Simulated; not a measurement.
# CsNaCaH4 (built on the sites of a database entry of Cs2CaH4): a soft mode frozen in

Aim: this structure of CsNaCaH4 (built on the sites of a database entry of Cs2CaH4) is to be tested for unstable modes, and one is followed downhill.

Calculated with an electronic-structure code; DFT PBE+D3(BJ), scalar-relativistic, plane waves, PAW.

**1. Set-up**

Symmetry: I4mm, No. 107, tetragonal system. Conventional cell: a = 4.389 Å, b = 4.389 Å, c = 14.081 Å, α = 90.00°, β = 90.00°, γ = 90.00°. Nearest to Na lie 1 H at 2.69 Å. Nearest to Cs lie 9 H at 2.70 to 3.23 Å. Ca has 6 H at 2.16 to 2.40 Å nearest. Nearest to H lie 1 Ca at 2.40 Å and 1 Na at 2.69 Å and 4 Cs at 3.11 Å. Nearest to H lie 1 Ca at 2.16 Å and 1 Cs at 2.70 Å. Nearest to H lie 2 Ca at 2.20 Å and 2 Na at 2.81 Å and 6 H at 2.96 to 3.10 Å and 2 Cs at 3.23 Å. Farther neighbours are not listed.

**2. The mode frozen in, largest atomic shift 0 Å**

The mode followed lies at Γ with frequency 218.6i cm⁻¹ and is 2-fold degenerate, one of the unstable modes though not the softest. At small amplitude the distorted cell has space group no. 8 by a symmetry search on the positions. The undistorted cell that holds it gives the zero of energy on the same k mesh.

The input, input.yaml:

```yaml
crystal:
  lattice:
    - [-2.1944327844, 2.1944327844, 7.0405900667]
    - [2.1944327844, -2.1944327844, 7.0405900667]
    - [2.1944327844, 2.1944327844, -7.0405900667]
  atoms:
    - { symbol: Na, position: [0.6392962427, 0.6392962427, 0.0] }
    - { symbol: Cs, position: [0.3461629923, 0.3461629923, 0.0] }
    - { symbol: Ca, position: [0.0010335969, 0.0010335969, 0.0] }
    - { symbol: H, position: [0.830625601, 0.830625601, 0.0] }
    - { symbol: H, position: [0.154707853, 0.154707853, 0.0] }
    - { symbol: H, position: [0.014086857, 0.514086857, 0.5] }
    - { symbol: H, position: [0.514086857, 0.014086857, 0.5] }
kpoints:
  mp_grid: { grid: [8, 8, 8] }
hamiltonian:
  xc: pbe
  dispersion: d3bj
scf:
  occupations: { method: gaussian, width: 0.02 }
output:
  forces: true
  stress: true
  eigenvalues: true
```

The run is started by

```console
$ dft run input.yaml --threads 8 --pin off --max-ram 14336MiB --backend cpu --events-out ev --progress --plain --runs-dir out
```

Numbers of over 12 decimals in the logs are rounded to 6 here.

Output:

```text
[...]
k-point 0: bands = [... 12 lower, -0.8278, 1.2948, 1.3289, 2.2179, 7.0262, 7.1419, 7.8988, 7.8988, ... 2 higher]
  k-point 1: bands = [... 12 lower, -0.5718, 1.3595, 1.4938, 2.2894, 6.2974, 6.9632, 7.4352, 7.8190, ... 2 higher]
  k-point 2: bands = [... 12 lower, 0.0786, 1.4237, 1.7017, 2.4167, 5.5611, 6.7796, 6.7950, 7.2159, ... 2 higher]
  k-point 58: bands = [... 12 lower, -0.4073, 0.9997, 1.3220, 1.8080, 7.3418, 7.7383, 7.7383, 8.1504, ... 2 higher]
[key lines of the parts left out:]
SCF converged after 6 iterations
Free energy (F): -9040.006359 eV
Fermi energy:    3.818496 eV
P = ⅓ Tr σ = -0.0006 GPa (-0.006 kbar)
```

Run time: 2.3 s. Hardware: 8 threads of Arm Neoverse V2, shared host; peak memory 0.53 GiB.

Numbers from this step:

| Quantity | Value |
| --- | --- |
| pressure | -6.06e-4 GPa |
| gap on the k-mesh | 2.803 eV |
| volume per atom | 19.37 Å³ |
| energy from the undistorted cell | 0 meV/atom |

At this level the gap is 2.80 eV on the k-mesh of the self-consistent run, which can miss the band edges.

**3. The mode frozen in, largest atomic shift 0.6 Å**

The atoms are moved along the unstable eigenvector, the largest shift by 0.6 Å, with the cell fixed.

input.yaml, the sections that differ from step 2:

```yaml
crystal:
  lattice:
    - [-2.1944327844, 2.1944327844, 7.0405900667]
    - [2.1944327844, -2.1944327844, 7.0405900667]
    - [2.1944327844, 2.1944327844, -7.0405900667]
  atoms:
    - { symbol: Na, position: [0.6508623427, 0.6508623427, 0.0231322001] }
    - { symbol: Cs, position: [0.3461201219, 0.3461201219, -8.57407e-05] }
    - { symbol: Ca, position: [-0.0029928615, -0.0029928615, -0.0080529169] }
    - { symbol: H, position: [0.8223852961, 0.8223852961, -0.0164806099] }
    - { symbol: H, position: [0.0580395769, 0.0580395769, -0.1933365523] }
    - { symbol: H, position: [0.0285574665, 0.5064773446, 0.506861097] }
    - { symbol: H, position: [0.5064773446, 0.0285574665, 0.506861097] }
# kpoints, hamiltonian, scf, output: as in step 2
```

Output:

```text
[...]
Crystal: 7 atoms, lattice volume = 135.617 Å³
Basis set: ecut = 420 eV, 2703 PW (Γ), FFT grids on a1+a3, a2+a3, a3, exchange–correlation on 60×60×108 points (8 copies of the dense FFT grid, shifted against one another)
Bands: 23, of which v1, the nominal top of the filled ones, is band 16 counted from 1 (15 counted from 0)
Symmetry: 2 space group operations
[...]
k-point 0: bands = [... 12 lower, -0.8423, 1.3206, 1.3422, 2.2079, 6.9356, 7.1375, 7.8820, 7.9172, ... 2 higher]
  k-point 1: bands = [... 12 lower, -0.5873, 1.3725, 1.5202, 2.2690, 6.3108, 6.9574, 7.4037, 7.8443, ... 2 higher]
  k-point 2: bands = [... 12 lower, 0.0572, 1.4363, 1.7351, 2.3723, 5.6421, 6.7642, 6.7698, 7.2247, ... 2 higher]
  k-point 149: bands = [... 12 lower, -0.4279, 0.9772, 1.3351, 1.8832, 7.1901, 7.3524, 7.7213, 8.2197, ... 2 higher]
[key lines of the parts left out:]
SCF converged after 6 iterations
Free energy (F): -9040.030737 eV
Fermi energy:    3.838765 eV
P = ⅓ Tr σ = -0.1258 GPa (-1.258 kbar)
```

Wall time 4.3 s (8 threads); peak memory 0.72 GiB; 33 s of CPU time.

This step gave:

```
pressure                         : -0.1258 GPa
gap on the k-mesh                : 2.655 eV
energy from the undistorted cell : -3.483 meV/atom
```

The energy, extrapolated to zero smearing, is -3.48 meV/atom against the undistorted cell.

The run ends at a pressure of -0.13 GPa, with forces up to 0.26 eV/Å.

**4. Energy along the mode, all amplitudes (two of the runs are shown above)**

An imaginary frequency means negative curvature, so the energy should fall and then rise again as anharmonic terms take over.

Numbers from this step:

* depth at the lowest point sampled: 3.483 meV/atom
* largest atomic shift at that point: 0.6 Å

The energy from the parent by largest shift of an atom, one sign:

```tsv
largest shift of an atom, one sign (Å)	energy from the parent (meV/atom)
0.000	0
0.040	-0.029
0.080	-0.115
0.140	-0.347
0.220	-0.827
0.320	-1.63
0.450	-2.76
0.600	-3.48
```

Displacement at unit largest shift by atom:

```tsv
atom	x (Å)	y (Å)	z (Å)	size
Na1	0.085	0.085	0.000	0.120
Cs2	0.000	0.000	0.000	0.000
Ca3	-0.029	-0.029	0.000	0.041
H4	-0.060	-0.060	0.000	0.085
H5	-0.707	-0.707	0.000	1.000
H6	-0.056	0.106	0.000	0.120
H7	0.106	-0.056	0.000	0.120
```

The lowest of the steps tried is the last one, at 0.6 Å, 3.48 meV/atom below the parent; the bottom of the well need not coincide with a step.

(Continued in part 2 of 2.)

[Logs are printed without paths, hosts, clocks, repeated set-up lines and the standing remarks that a program may print on its own settings, such as how far it seeks lower states.]

[Hosts, paths, dates, database ids (printed as entryN), source tags and the programs' standing remarks are cut or masked in the printed files.]
